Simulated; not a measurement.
# CaSnBH (built on the sites of a database entry of SrGaSnH): phonons up a ladder of methods, part 4 of 4

Wanted: the same phonon run on CaSnBH (built on the sites of a database entry of SrGaSnH) at several levels of theory.

DFT PBEsol, scalar-relativistic, plane waves, PAW (the session's first sound run).

So far, highest optical mode at the zone centre (no LO-TO term) (cm⁻¹): step 5 (phonons at this level, cutoff 420 eV, k-mesh 9×9×6, PBEsol, PAW) 2000; step 7 (LDA, PAW, cell volume -3.6 %) 2027; step 9 (PBE, PAW, cell volume +4.5 %) 2015; step 11 (r2SCAN, PAW, cell volume +3.3 %, cutoff 500 eV) 2055; step 14 (BLYP, NC, cell volume +10.0 %, cutoff 1116 eV) 2015.

The structure was built from a prototype and need not be the compound's stable phase.

In doubt: the program warns that the response may not be converged on this k-mesh (steps 5, 7, 9, 11, 14), which bears on the force constants and all frequencies.

## 15. Relaxation at the next level, cutoff 420 eV, k-mesh 6×6×4

A screened hybrid mixes in a quarter of short-range exact exchange, which tends to open gaps and stiffen bonds; exact exchange is dear, so it runs on a coarser k mesh. The cell is relaxed at this level first, starting from the base cell; the level goes from PBEsol, PAW to HSE06, PAW, with a 6×6×4 k mesh.

This step: DFT HSE06, scalar-relativistic, plane waves, PAW.

Input file input.yaml:

```yaml
crystal:
  lattice:
    - [3.8593499208, 2.6996e-06, 0.0]
    - [-1.9296772983, 3.3422937237, 0.0]
    - [0.0, 0.0, 4.8270948958]
  atoms:
    - { symbol: Ca, position: [0.0, 0.0, -0.0352868776] }
    - { symbol: B, position: [0.6666666667, 0.3333333333, 0.6448854952] }
    - { symbol: Sn, position: [0.3333333333, 0.6666666667, 0.4711653313] }
    - { symbol: H, position: [0.6666666667, 0.3333333333, 0.9085360509] }
kpoints:
  mp_grid: { grid: [6, 6, 4] }
hamiltonian:
  xc: hse06
scf:
  occupations: { method: fixed }
output:
  forces: true
  stress: true
  eigenvalues: true
relax:
  adjacent_minimum: "off"
  f_tol: 0.001
  max_steps: 60
  cell: { stress_tol: 0.01 }
```

Command:

```sh
> dft run input.yaml --threads 8 --pin off --max-ram 14336MiB --backend cpu --events-out ev --progress --plain --runs-dir out
```

Numbers of over 12 decimals in the logs are rounded to 6 here.

What it wrote:

```text
[...]
davidson cushion auto → on  (no smearing: the cushion is to keep the highest requested band from converging to the state above it; pin scf.eigensolver.cushion to override)
Crystal: 4 atoms, lattice volume = 62.265 Å³
Basis set: ecut = 420 eV, 1229 PW (Γ), exchange–correlation on 54×54×72 points (8 copies of the dense FFT grid, shifted against one another)
[...]
--- Relaxed structure (8 steps of the walk, 6 accepted, 2 SCFs on fresh bases) ---
[...]
cell:  # Å, volume = 64.1354 Å³
    - [3.882208, 2.7155764197478386e-6, -5.904145091479388e-18]
    - [-1.941106, 3.362090, 0]
    - [-7.38462635166027e-18, -4.2635228993218566e-18, 4.913712]
  atoms:
[...]
- { symbol: B, position: [0.666667, 0.333333, 0.645666] }
    - { symbol: Sn, position: [0.333333, 0.666667, 0.475681] }
    - { symbol: H, position: [0.666667, 0.333333, 0.902083] }
[key lines of the parts left out:]
Free energy (F): -8018.950451 eV
Fermi energy:    8.716738 eV
P = ⅓ Tr σ = 0.0006 GPa (0.006 kbar)
```

Elapsed: 92 s, on 8 threads of Arm Neoverse V2, shared host; peak memory 1.9 GiB; 11 min of CPU time.

The volume is 16.03 Å³/atom, +3.0 % against the base level.

## 16. Phonons at this level, cutoff 420 eV, k-mesh 6×6×4

Phonons at this level's own cell. They come from finite displacements.

Input file input.yaml:

```yaml
crystal:
  lattice:
    - [3.8822082367, 2.7156e-06, 0.0]
    - [-1.9411064701, 3.362089598, 0.0]
    - [0.0, 0.0, 4.9137118415]
  atoms:
    - { symbol: Ca, position: [0.0, 0.0, -0.0341301976] }
    - { symbol: B, position: [0.6666666667, 0.3333333333, 0.6456663685] }
    - { symbol: Sn, position: [0.3333333333, 0.6666666667, 0.475680996] }
    - { symbol: H, position: [0.6666666667, 0.3333333333, 0.902082833] }
kpoints:
  mp_grid: { grid: [6, 6, 4] }
hamiltonian:
  xc: hse06
scf:
  occupations: { method: fixed }
output:
  eigenvalues: true
phonons:
  method: fd
  supercell: [1, 1, 1]
```

What it wrote:

```text
[...]
Crystal: 4 atoms, lattice volume = 64.135 Å³
Basis set: ecut = 420 eV, 1277 PW (Γ), exchange–correlation on 81×81×108 points (27 copies of the dense FFT grid, shifted against one another)
Bands: 18, of which v1, the nominal top of the filled ones, is band 14 counted from 1 (13 counted from 0)
Symmetry: 6 space group operations
k-points: 24 of 144 (time reversal used)
[...]
largest difference from the sums on the solved wave vectors: F 4.92e-1 eV, S 7.50e-4 and C_V 2.58e-4 eV/K
  zero-point energy: 0.393952 eV/cell   skipped modes (ω ≤ 0): 21, of them read as no rigid motion or as one in doubt: 18 (8.547e-3 modes/cell left out, lowest 0.00 cm⁻¹)   left out of the sums: 7.72e-4 of the cell's modes: C_V's classical limit lies that fraction below 3 k_B per atom; for a crystal, a wire or a layer, F and S can be off by more, and a phonons.interpolated_qmesh denser along its periods is the remedy for the sampling
[key lines of the parts left out:]
Free energy (F): -8018.950450 eV
Fermi energy:    8.716732 eV
```

Wall time 86 s (8 threads); peak memory 2.3 GiB.

Without the LO-TO term. Patterns of degenerate modes are one choice out of their space. Modes at Γ, with each element's share of the kinetic energy:

| mode | frequency (cm⁻¹) | symmetry | Ca % | B % | Sn % | H % |
| --- | --- | --- | --- | --- | --- | --- |
| 1 | 0.0 | acoustic | 23 | 6 | 70 | 1 |
| 2 | 0.0 | acoustic | 23 | 6 | 70 | 1 |
| 3 | 0.0 | acoustic | 23 | 6 | 70 | 1 |
| 4 | 170.2 | E | 74 | 0 | 25 | 0 |
| 5 | 170.2 | E | 74 | 0 | 25 | 0 |
| 6 | 212.5 | A1 | 77 | 2 | 21 | 0 |
| 7 | 402.6 | A1 | 0 | 84 | 9 | 7 |
| 8 | 491.6 | E | 2 | 92 | 5 | 2 |
| 9 | 491.6 | E | 2 | 92 | 5 | 2 |
| 10 | 1022.5 | E | 0 | 2 | 0 | 97 |
| 11 | 1022.5 | E | 0 | 2 | 0 | 97 |
| 12 | 2078.4 | A1 | 0 | 8 | 0 | 92 |

The highest optical mode at the zone centre (no LO-TO term) is 2078.4 cm⁻¹, +78.0 cm⁻¹ against the base run, at a volume +3.0 % from the base. Acoustic zeros apart, the lowest mode solved is real, 170 cm⁻¹.

## 17. Comparing the runs

Times are for 8 threads of Arm Neoverse V2, shared host. The series side by side:

| no. | level | highest optical mode at the zone centre (no LO-TO term) (cm⁻¹) | volume per atom (Å³) | lowest optical zone-centre mode (cm⁻¹) | time | memory (GiB) |
| --- | --- | --- | --- | --- | --- | --- |
| 1 | PBEsol, PAW | 2000 | 15.57 | 172.2 | 38 s | 0.97 |
| 2 | LDA, PAW | 2027 | 15.00 | 178.7 | 35 s | 0.97 |
| 3 | PBE, PAW | 2015 | 16.26 | 162.7 | 41 s | 1.00 |
| 4 | r2SCAN, PAW | 2055 | 16.08 | 169.1 | 2.1 min | 2.5 |
| 5 | BLYP, NC | 2015 | 17.12 | 147.1 | 2.3 min | 3.3 |
| 6 | HSE06, PAW | 2078 | 16.03 | 170.2 | 86 s | 2.3 |

## 18. The ladder

All rungs together, with their cost.

Cost is the CPU time of the rung's last relaxation and its phonon run, which differ in method or in what they compute, so the costs are not like for like. Ladder, by row:

| level | volume (Å³/atom) | gap on mesh (eV) | highest optical mode at Γ (cm⁻¹) | lowest solved mode, acoustic zeros apart (cm⁻¹) | highest frequency (cm⁻¹) | zero-point energy (eV/cell) | mean ε∞ | core-minutes |
| --- | --- | --- | --- | --- | --- | --- | --- | --- |
| PBEsol, PAW | 15.57 | 1.095 | 2000 | 172.2 | – | – | 11.61 | 5.2 |
| LDA, PAW | 15 | 1.111 | 2027 | 178.7 | – | – | 11.59 | 5.3 |
| PBE, PAW | 16.27 | 1.134 | 2015 | 162.7 | – | – | 11.48 | 6.3 |
| r2SCAN, PAW | 16.08 | 1.336 | 2055 | 169.1 | – | – | 10.44 | 18.5 |
| BLYP, NC | 17.12 | 1.2 | 2015 | 147.1 | – | – | 11.38 | 24.4 |
| HSE06, PAW | 16.03 | 1.698 | 2078 | 170.2 | – | – | – | 21 |

## 19. Results

| Item | Value |
| --- | --- |
| highest optical mode at the zone centre (no LO-TO term), PBEsol, PAW | 2000 cm⁻¹ |
| highest optical mode at the zone centre (no LO-TO term), LDA, PAW | 2027 cm⁻¹ |
| highest optical mode at the zone centre (no LO-TO term), PBE, PAW | 2015 cm⁻¹ |
| highest optical mode at the zone centre (no LO-TO term), r2SCAN, PAW | 2055 cm⁻¹ |
| highest optical mode at the zone centre (no LO-TO term), BLYP, NC | 2015 cm⁻¹ |
| highest optical mode at the zone centre (no LO-TO term), HSE06, PAW | 2078 cm⁻¹ |

**Reading.** Across the rungs the highest optical mode at the zone centre (no LO-TO term) spans 2000 cm⁻¹ (PBEsol, PAW) to 2078 cm⁻¹ (HSE06, PAW), a spread of 3.9 % of the base value, while the cell spans 15.00 (LDA, PAW) to 17.12 Å³/atom (BLYP, NC). The phonon runs cost from 4.2 min (LDA, PAW) to 18 min (BLYP, NC) of CPU time. The rungs differ in method, mesh or in what they compute (field response, Raman tensors), so these times are not like for like. The lowest optical mode at Γ spans 147 cm⁻¹ (BLYP, NC) to 179 cm⁻¹ (LDA, PAW). Each level has its own relaxed cell, and hybrids run on coarser k meshes. With the field response the log warns that the k mesh is coarse for the force constants too, so the frequencies may not be converged. Spin-orbit coupling is left out, which can matter for the heavy elements here. The starting cell was built on a prototype and not taken from a measurement, so the phase need not exist. These are harmonic frequencies at zero temperature: anharmonic shifts, linewidths and thermal expansion are left out.

[Logs are printed without paths, hosts, clocks, repeated set-up lines and the standing remarks that a program may print on its own settings, such as how far it seeks lower states.]

[Hosts, paths, dates, database ids (printed as entryN), source tags and the programs' standing remarks are cut or masked in the printed files.]
